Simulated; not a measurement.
# Simulated STM of Ir(110)-(2x1)-Se, longbridge site, part 3 of 3

Wanted: filled- and empty-state images of Ir(110)-(2x1)-Se, longbridge site.

Plane-wave DFT, PBE, built-in PAW (the session's first sound run).

So far, work function, upper face (eV): step 2 (relaxation) 4.94; step 3 (band densities for the images) 4.95.

**4. Another functional: hamiltonian.xc = "rpbe"**

This step: plane-wave DFT, RPBE, built-in PAW; Tersoff-Hamann images, but for the change named below.

The geometry is kept and the functional is RPBE; other changes against the main runs: but for the change named below files.

Input file input.yaml:

```yaml
crystal:
  lattice:
    - [3.84, 0.0, 0.0]
    - [0.0, 5.4305800795, 0.0]
    - [0.0, 0.0, 24.2739964731]
  atoms:
    - { symbol: Ir, position: [0.0, 0.0, 0.3501689559] }
    - { symbol: Ir, position: [0.0, 0.5, 0.3501689559] }
    - { symbol: Ir, position: [0.5, 0.25, 0.4060989722] }
    - { symbol: Ir, position: [0.5, 0.75, 0.4060989722] }
    - { symbol: Ir, position: [0.0, 0.0, 0.4613690514] }
    - { symbol: Ir, position: [0.0, 0.5, 0.4605243604] }
    - { symbol: Ir, position: [0.5, 0.2504596088, 0.5195908585] }
    - { symbol: Ir, position: [0.5, 0.7495403912, 0.5195908585] }
    - { symbol: Ir, position: [0.0, 0.0, 0.5758679001] }
    - { symbol: Ir, position: [0.0, 0.5, 0.5691236841] }
    - { symbol: Se, position: [0.5, 0.0, 0.639652822] }
kpoints:
  mp_grid: { grid: [16, 12, 1] }
hamiltonian:
  xc: rpbe
scf:
  occupations: { method: fermi_dirac, width: 0.05 }
  convergence: { dr2_threshold: 1.0e-09 }
  n_extra_bands: 23
efield:
  axis: 3
  dipole_correction: true
  ramp_position: 0.97
  ramp_width: 0.06
output:
  band_densities: [{ e_range: [-0.5, 0] }, { e_range: [0, 0.5] }]
  write_potential: true
  write_density: true
  volumetric_format: npy
```

The run is started by

```sh
> dft run input.yaml --threads 4 --pin off --max-ram 6144MiB --backend cpu --events-out ev --progress --plain --runs-dir out
```

Numbers of over 12 decimals in the logs are rounded to 6 here.

What it wrote:

```text
[...]
Crystal: 11 atoms, lattice volume = 506.196 Å³
Basis set: ecut = 420 eV, 9923 PW (Γ)
Bands: 116, of which v1, the nominal top of the filled ones, is band 93 counted from 1 (92 counted from 0)
Symmetry: 4 space group operations
[...]
k-points: 63 of 192
[...]
SCF iter   1: F=—  HF=-124957.178181 eV  |F-HF|=—  |Δ(HF+E_count)|=         —  Δρ=6.77e-3  dr2=9.68e-1  ethr=1.77e-3  p=0.021 e·Å  D=7.36e-3 V/Å  ΔV_dip=-0.18 eV  dr2_dipole=2.83e-1  V_vac-E_F(+/−)=4.62/4.80 eV  ⟨swp⟩=7.8  Hψ=30788  notcnv=0  defer=281
[...]
SCF iter  12: F=-124957.159039 eV  HF=-124957.159039 eV  |F-HF|=2.76e-10  |Δ(HF+E_count)|=  5.82e-10  Δρ=1.08e-7  dr2=2.51e-10  ethr=1.00e-12  p=0.001 e·Å  D=2.89e-4 V/Å  ΔV_dip=-0.01 eV  dr2_dipole=5.69e-11  V_vac-E_F(+/−)=4.86/4.87 eV  ⟨swp⟩=14.4  Hψ=23304  notcnv=0
SCF 1 converged in 12 iterations: F = -124957.159039 eV  dr2 = 2.51e-10
[...]
SCF converged after 12 iterations
Free energy (F): -124957.159039 eV
[...]
Internal energy: -124957.024871 eV  (E = F + TS)
E sigma→0 (E₀):  -124957.091955 eV
Entropy (-TS):   -0.134168 eV (-12.197 meV/atom)
Fermi energy:    4.338206 eV
Dipole field:    D = 0.000282 V/Å  (p = 0.000789 e·Å, saw-weighted, corrected)
Work function:   Φ+ = 4.8622 eV   Φ− = 4.8691 eV
[...]
--- Band table (eV; the first three rows and the last of 63) ---
  k-point 0: bands = [... 89 lower, 4.2385, 4.3233, 4.3565, 4.7316, 4.8823, 4.9341, 4.9663, 5.0000, ... 19 higher]
  k-point 1: bands = [... 89 lower, 4.2396, 4.2485, 4.4046, 4.6695, 4.8348, 4.8913, 4.9674, 4.9681, ... 19 higher]
  k-point 2: bands = [... 89 lower, 4.1137, 4.2340, 4.4382, 4.5191, 4.6475, 4.7653, 4.8752, 4.9315, ... 19 higher]
  k-point 62: bands = [... 89 lower, 3.2855, 3.4767, 3.6102, 4.0076, 4.0299, 4.1108, 4.2465, 4.4167, ... 19 higher]
--- Band densities, each state counted as filled ---
  window                                       electrons  max residual (eV)  cut levels
  e_range: [-0.5, 0]                            7.145833             5.2e-6           0
  e_range: [0, 0.5]                             7.489583             7.0e-5           0
```

Wall time 1.7 min (4 threads of Intel Xeon Platinum 8488C (Sapphire Rapids), shared host); peak memory 4 GiB; 6.8 min of CPU time.

This step gave:

| Quantity | Value |
| --- | --- |
| energy at zero smearing | -124957.0920 eV |
| work function, upper face | 4.862 eV |
| dipole along the normal | 7.89e-4 e·Å |
| decay constant at -0.5 V | 1.220 Å⁻¹ |
| decay constant at +0.5 V | 1.203 Å⁻¹ |

Tip height over the top atom over a1 and a2. Constant current at the density 4.100e-05 e/Å^3, sample bias -0.5 V.

Ten even steps from '0' (2.23 Å) to '9' (3.30 Å):
```
666677889999999999998877666
556677888999999999988877665
555667788899999999888776655
455566778889999998887766555
444556677888888888877665544
333445666777777777766654433
222334556666777766665543322
111223445555666655554432211
000122334445555554443322100
000112233444455444433221100
000122334445555554443322100
111223445555666655554432211
222334556666777766665543322
333445666777777777766654433
444556677888888888877665544
455566778889999998887766555
555667788899999999888776655
556677888999999999988877665
666677889999999999998877666
666677889999999999998877666
```
Columns: a1 from 0 to 0.963; rows upwards: a2 from 0 to 0.95.

Tip height over the top atom over a1 and a2. Constant current at the density 4.121e-05 e/Å^3, sample bias +0.5 V.

Values in Å, 12 rows by 16 columns, each cell a mean:
```
2.92 2.95 3.01 3.09 3.16 3.21 3.25 3.28 3.28 3.27 3.24 3.19 3.13 3.06 2.99 2.93
2.87 2.91 2.97 3.05 3.12 3.17 3.21 3.24 3.24 3.23 3.20 3.15 3.09 3.01 2.94 2.89
2.80 2.83 2.89 2.97 3.04 3.09 3.14 3.16 3.16 3.15 3.12 3.07 3.01 2.94 2.87 2.81
2.68 2.71 2.76 2.83 2.90 2.95 2.99 3.01 3.02 3.01 2.98 2.93 2.87 2.80 2.74 2.69
2.58 2.60 2.64 2.70 2.75 2.80 2.83 2.86 2.86 2.85 2.82 2.78 2.73 2.67 2.62 2.59
2.52 2.53 2.56 2.61 2.65 2.69 2.72 2.74 2.74 2.73 2.71 2.68 2.63 2.59 2.55 2.52
2.55 2.56 2.60 2.65 2.70 2.74 2.78 2.80 2.80 2.79 2.77 2.73 2.68 2.63 2.58 2.55
2.64 2.67 2.71 2.78 2.84 2.89 2.93 2.96 2.96 2.95 2.92 2.87 2.82 2.75 2.69 2.65
2.75 2.78 2.84 2.92 2.98 3.04 3.08 3.10 3.11 3.09 3.06 3.02 2.96 2.88 2.82 2.76
2.85 2.88 2.95 3.03 3.09 3.15 3.19 3.21 3.22 3.21 3.17 3.13 3.07 2.99 2.92 2.87
2.90 2.94 3.00 3.08 3.15 3.20 3.24 3.26 3.27 3.26 3.23 3.18 3.12 3.04 2.97 2.92
2.93 2.96 3.02 3.10 3.17 3.22 3.26 3.28 3.29 3.28 3.25 3.20 3.14 3.07 3.00 2.94
```
Columns: a1 from 0 to 0.963; rows upwards: a2 from 0 to 0.95.

The work function comes to 4.86 eV, -0.09 eV from the first level.

**5. Another functional: hamiltonian.xc = "lda"**

This step: plane-wave DFT, LDA, built-in PAW; Tersoff-Hamann images, but for the change named below.

The geometry is kept and the functional is LDA; other changes against the main runs: but for the change named below files.

Changes to input.yaml since step 4:

```diff
@@ -20,3 +20,3 @@
 hamiltonian:
-  xc: rpbe
+  xc: lda
 scf:
```

What it wrote:

```text
[...]
Crystal: 11 atoms, lattice volume = 506.196 Å³
Basis set: ecut = 420 eV, 9923 PW (Γ)
Bands: 116, of which v1, the nominal top of the filled ones, is band 93 counted from 1 (92 counted from 0)
Symmetry: 4 space group operations
[...]
k-points: 63 of 192
[...]
SCF iter   1: F=—  HF=-122009.330299 eV  |F-HF|=—  |Δ(HF+E_count)|=         —  Δρ=7.46e-3  dr2=8.87e-1  ethr=1.77e-3  p=0.021 e·Å  D=7.36e-3 V/Å  ΔV_dip=-0.18 eV  dr2_dipole=2.38e-1  V_vac-E_F(+/−)=5.03/5.20 eV  ⟨swp⟩=7.8  Hψ=31140  notcnv=0  defer=251
[...]
SCF iter  11: F=-122009.288291 eV  HF=-122009.288291 eV  |F-HF|=8.88e-10  |Δ(HF+E_count)|=   7.42e-9  Δρ=2.63e-7  dr2=7.03e-10  ethr=1.00e-12  p=0.023 e·Å  D=8.14e-3 V/Å  ΔV_dip=-0.20 eV  dr2_dipole=3.34e-12  V_vac-E_F(+/−)=5.19/5.39 eV  ⟨swp⟩=15.4  Hψ=26689  notcnv=0
SCF 1 converged in 11 iterations: F = -122009.288291 eV  dr2 = 7.03e-10
[...]
SCF converged after 11 iterations
Free energy (F): -122009.288291 eV
[...]
Internal energy: -122009.153409 eV  (E = F + TS)
E sigma→0 (E₀):  -122009.220850 eV
Entropy (-TS):   -0.134882 eV (-12.262 meV/atom)
Fermi energy:    3.908343 eV
Dipole field:    D = 0.008145 V/Å  (p = 0.022786 e·Å, saw-weighted, corrected)
Work function:   Φ+ = 5.1944 eV   Φ− = 5.3921 eV
[...]
--- Band table (eV; the first three rows and the last of 63) ---
  k-point 0: bands = [... 89 lower, 3.8023, 3.8731, 3.9253, 4.3204, 4.4322, 4.5221, 4.5241, 4.5399, ... 19 higher]
  k-point 1: bands = [... 89 lower, 3.8057, 3.8162, 3.9581, 4.2573, 4.3957, 4.4542, 4.5229, 4.5286, ... 19 higher]
  k-point 2: bands = [... 89 lower, 3.6825, 3.8032, 3.9970, 4.1049, 4.2179, 4.3103, 4.4490, 4.4898, ... 19 higher]
  k-point 62: bands = [... 89 lower, 2.8473, 3.0364, 3.1589, 3.5806, 3.6144, 3.6712, 3.8276, 3.9774, ... 19 higher]
--- Band densities, each state counted as filled ---
  window                                       electrons  max residual (eV)  cut levels
  e_range: [-0.5, 0]                            7.187500             5.3e-6           0
  e_range: [0, 0.5]                             7.468750             9.7e-5           0
```

It took 1.7 min on 4 threads; peak memory 4 GiB; 6.7 min of CPU time.

This step gave:

```yaml
energy_at_zero_smearing: -122009.2208 eV
work_function_upper_face: 5.194 eV
work_function_lower_face: 5.392 eV
dipole_along_the_normal: 0.02279 e·Å
decay_constant_at_minus_0p5_v: 1.272 Å⁻¹
decay_constant_at_plus_0p5_v: 1.241 Å⁻¹
step_between_the_vacuum_levels: -0.1977 eV
```

Tip height over the top atom over a1 and a2. Constant current at the density 3.318e-05 e/Å^3, sample bias -0.5 V.

Ten even steps from '0' (2.27 Å) to '9' (3.30 Å):
```
566677888999999999988877666
556677888999999999988877665
555667788899999999888776655
445566778888999988887766554
344456677788888888777665444
333445566777777777766554433
222334455666666666655443322
111223344555555555544332211
000112334444555544443321100
000012233444444444433221000
000112334444555544443321100
111223344555555555544332211
222334455666666666655443322
333445566777777777766554433
344456677788888888777665444
445566778888999988887766554
555667788899999999888776655
556677888999999999988877665
566677888999999999988877666
666677889999999999998877666
```
Columns: a1 from 0 to 0.963; rows upwards: a2 from 0 to 0.95.

Tip height over the top atom over a1 and a2. Constant current at the density 3.536e-05 e/Å^3, sample bias +0.5 V.

Ten even steps from '0' (2.57 Å) to '9' (3.28 Å):
```
455567788999999999988776555
445566778899999999887766554
444556778889999998887765544
334455667788888888776655443
233345566777777777766554333
222234455566666666555443222
111222334455555555443322211
000111223333444433332211100
000001112222233222221110000
000000111122222222111100000
000001112222233222221110000
000111223333444433332211100
111222334455555555443322211
222234455566666666555443222
233345566777777777766554333
334455667788888888776655443
444556778889999998887765544
445566778899999999887766554
455567788999999999988776555
455567788999999999988776555
```
Columns: a1 from 0 to 0.963; rows upwards: a2 from 0 to 0.95.

The work function comes to 5.19 eV, +0.24 eV from the first level.

**6. The same run with other settings**

This step: plane-wave DFT, PBE, built-in PAW; Tersoff-Hamann images.

A run with a changed input: it repeats the earlier run that gave the images with kpoints.mp_grid.grid from [16, 12, 1] to [4, 3, 1]; its output block differs too.

Changes to input.yaml since step 5:

```diff
@@ -18,5 +18,5 @@
 kpoints:
-  mp_grid: { grid: [16, 12, 1] }
+  mp_grid: { grid: [4, 3, 1] }
 hamiltonian:
-  xc: lda
+  xc: pbe
 scf:
```

What it wrote:

```text
[...]
Crystal: 11 atoms, lattice volume = 506.196 Å³
Basis set: ecut = 420 eV, 9923 PW (Γ)
Bands: 116, of which v1, the nominal top of the filled ones, is band 93 counted from 1 (92 counted from 0)
Symmetry: 4 space group operations
[...]
k-points: 6 of 12
[...]
SCF iter   1: F=—  HF=-124816.022628 eV  |F-HF|=—  |Δ(HF+E_count)|=         —  Δρ=7.04e-3  dr2=9.82e-1  ethr=1.77e-3  p=0.021 e·Å  D=7.36e-3 V/Å  ΔV_dip=-0.18 eV  dr2_dipole=3.00e-1  V_vac-E_F(+/−)=4.69/4.87 eV  ⟨swp⟩=7.8  Hψ=2999  notcnv=0  defer=17
[...]
SCF iter  13: F=-124815.994366 eV  HF=-124815.994366 eV  |F-HF|=5.53e-10  |Δ(HF+E_count)|=  9.17e-10  Δρ=1.51e-7  dr2=3.04e-10  ethr=1.00e-12  p=0.008 e·Å  D=2.69e-3 V/Å  ΔV_dip=-0.07 eV  dr2_dipole=5.95e-13  V_vac-E_F(+/−)=4.96/5.02 eV  ⟨swp⟩=13.2  Hψ=2156  notcnv=0
SCF 1 converged in 13 iterations: F = -124815.994366 eV  dr2 = 3.04e-10
[...]
SCF converged after 13 iterations
Free energy (F): -124815.994366 eV
[...]
Internal energy: -124815.819492 eV  (E = F + TS)
E sigma→0 (E₀):  -124815.906929 eV
Entropy (-TS):   -0.174874 eV (-15.898 meV/atom)
Fermi energy:    4.226911 eV
Dipole field:    D = 0.002691 V/Å  (p = 0.007527 e·Å, saw-weighted, corrected)
Work function:   Φ+ = 4.9589 eV   Φ− = 5.0242 eV
[...]
--- Band table (eV; the first three rows and the last of 6) ---
  k-point 0: bands = [... 89 lower, 4.1218, 4.2115, 4.2251, 4.6349, 4.7590, 4.8393, 4.8515, 4.8777, ... 19 higher]
  k-point 1: bands = [... 89 lower, 3.7671, 3.7984, 4.0848, 4.1897, 4.2357, 4.3197, 4.5628, 4.6044, ... 19 higher]
  k-point 2: bands = [... 89 lower, 3.6262, 4.0565, 4.2570, 4.3704, 4.5142, 4.6105, 4.6700, 4.9829, ... 19 higher]
  k-point 5: bands = [... 89 lower, 3.1879, 3.6233, 3.6711, 3.8858, 4.1085, 4.1772, 4.2292, 4.3492, ... 19 higher]
--- Band densities, each state counted as filled ---
  window                                       electrons  max residual (eV)  cut levels
  e_range: [-0.5, 0]                            6.166667             3.1e-6           0
  e_range: [0, 0.5]                             8.166667             2.8e-5           0
```

Wall time 11 s (4 threads); peak memory 1.5 GiB; 41 s of CPU time.

```tsv
quantity	this run	earlier run	difference
work function, upper face (eV)	4.959	4.950	0.0087
work function, lower face (eV)	5.024	5.031	-0.0068
dipole along the normal (e·Å)	0.007527	0.009306	-0.0018
decay constant at -0.5 V (Å⁻¹)	1.232	1.236	-0.0039
corrugation at -0.5 V, setpoint from 3 Å (Å)	1.104	1.071	0.034
decay constant at +0.5 V (Å⁻¹)	1.250	1.215	0.035
corrugation at +0.5 V, setpoint from 3 Å (Å)	0.8754	0.7661	0.11
```

What moves beyond 0.01 in its unit (for the dipole 0.5 % and 5e-5 e·Å, for corrugations under 0.1 Å a tenth of their size): dipole along the normal (-0.00178 e·Å), corrugation at +0.5 V, setpoint from 3 Å (+0.109 Å), decay constant at +0.5 V (+0.035 Å⁻¹) and corrugation at -0.5 V, setpoint from 3 Å (+0.0335 Å).

The change shows in the results, which are not taken further.

**7. Varying the input**

An input spoilt on purpose, to show how the run answers: it repeats the earlier run that gave the images with efield.ramp_width from 0.06 to 0.9, and scf.max_iter set to 100; its output block differs too.

Changes to input.yaml since step 6:

```diff
@@ -18,3 +18,3 @@
 kpoints:
-  mp_grid: { grid: [4, 3, 1] }
+  mp_grid: { grid: [16, 12, 1] }
 hamiltonian:
@@ -25,2 +25,3 @@
   n_extra_bands: 23
+  max_iter: 100
 efield:
@@ -29,3 +30,3 @@
   ramp_position: 0.97
-  ramp_width: 0.06
+  ramp_width: 0.9
 output:
```

What it wrote:

```text
scf.n_extra_bands = 23 over 93 filled bands (N_el = 186.0): the run solves 116 bands
Engine: dft, x86_64-unknown-linux-gnu
Pseudopotentials: kind: paw
Pseudopotential: Ir, paw, valence charge 17, recommended cutoff 420 eV (normal), Ir.paw
Pseudopotential: Se, paw, valence charge 16, recommended cutoff 420 eV (normal), Se.paw
Functional definition: PBE
  parameter kappa = 0.804
  parameter beta = 0.066725
  exchange = pbe_x(kappa = kappa, mu = beta*pi^2/3)
  correlation = pbe_c(beta = beta)
Crystal: 11 atoms, lattice volume = 506.196 Å³
Basis set: ecut = 420 eV, 9923 PW (Γ)
Bands: 116, of which v1, the nominal top of the filled ones, is band 93 counted from 1 (92 counted from 0)
Symmetry: 4 space group operations
Space group: Pmm2 (ITA 25), of the structure as read, at distance tolerance 8.0e-5 Å
k-points: 63 of 192
Non-local potential: Ir, projectors of the file, l = 0: 3, l = 1: 2, l = 2: 2, l = 3: 1
Non-local potential: Se, projectors of the file, l = 0: 2, l = 1: 2, l = 2: 3, l = 3: 1
PAW form: soft (Blöchl's): semilocal exchange-correlation on the pseudo side does not see the compensation charge
PAW one-centre angular grid: Ir, 590 points (default); XC on 64 Gauss nodes
PAW one-centre angular grid: Se, 590 points (default); XC on 64 Gauss nodes
Initial density: superposition of atomic densities (neutral atoms: chi_scale 0, normalization atom), corrected by the library's trained network
Initial wavefunctions: pseudopotential atomic-orbital guess
Functional: x = pbe(κ = 0.804, μ = 0.219515), c = pbe(β = 0.066725)
Error: efield: ion 0 (Ir) at fractional coordinate 0.3502 along the field axis lies inside the sawtooth ramp with 2 of the planes that the density is read on at each end, [0.9589, 0.8811] — the ramp must sit in vacuum (an ion there feels the fictitious reversed slope); set or move the ramp (efield.ramp_position / ramp_width) or move the geometry
```

Run time: 0.77 s. Hardware: 4 threads; peak memory 1.5 GiB.

The program refused the input before any cycle.

The program's message: “Error: efield: ion 0 (Ir) at fractional coordinate 0.3502 along the field axis lies inside the sawtooth ramp with 2 of the planes that the density is read on at each end, [0.9589, 0.8811] — the ramp m …”

The fault put into the input: a ramp so wide that it reaches the atoms.

**8. Summary of results**

| Quantity | Value |
| --- | --- |
| work function | 4.95 eV |
| filled states, sample bias -0.1 V, setpoint the mean density at 3 Å | corrugation 0.95 Å, highest over Se |
| filled states, sample bias -0.1 V, setpoint the mean density at 5 Å | corrugation 0.30 Å, highest over Se |
| filled states, sample bias -0.5 V, setpoint the mean density at 3 Å | corrugation 1.1 Å, highest over Se |
| filled states, sample bias -0.5 V, setpoint the mean density at 5 Å | corrugation 0.37 Å, highest over Se |
| filled states, sample bias -1 V, setpoint the mean density at 3 Å | corrugation 1.1 Å, highest over Se |
| filled states, sample bias -1 V, setpoint the mean density at 5 Å | corrugation 0.41 Å, highest over Se |
| empty states, sample bias +0.1 V, setpoint the mean density at 3 Å | corrugation 0.83 Å, highest over Se |
| empty states, sample bias +0.1 V, setpoint the mean density at 5 Å | corrugation 0.30 Å, highest over Se |
| empty states, sample bias +0.5 V, setpoint the mean density at 3 Å | corrugation 0.77 Å, highest over Se |
| empty states, sample bias +0.5 V, setpoint the mean density at 5 Å | corrugation 0.36 Å, highest over Se |
| empty states, sample bias +1 V, setpoint the mean density at 3 Å | corrugation 0.78 Å, highest over Se |
| empty states, sample bias +1 V, setpoint the mean density at 5 Å | corrugation 0.35 Å, highest over Se |

What this shows: The bright spots lie over Se in the filled states and over Se in the empty states, with corrugations from 0.30 to 1.1 Å. Between 3 and 5 Å the density falls as exp(−2κz) with κ from 1.15 to 1.25 Å⁻¹, so the current drops by a factor of 10 to 12 per ångström. Windows of 0.1 eV or less hold few states of the mesh, so their images are sensitive to sampling. The Tersoff-Hamann model takes an s-wave tip and leaves out forces between tip and sample. The in-plane cell was held at the value typed in, not relaxed. Spin-orbit coupling is left out, which matters for the bands of elements this heavy.

[Logs are printed without paths, hosts, clocks, repeated set-up lines and the standing remarks that a program may print on its own settings, such as how far it seeks lower states.]

[Hosts, paths, dates, database ids (printed as entryN), source tags and the programs' standing remarks are cut or masked in the printed files.]
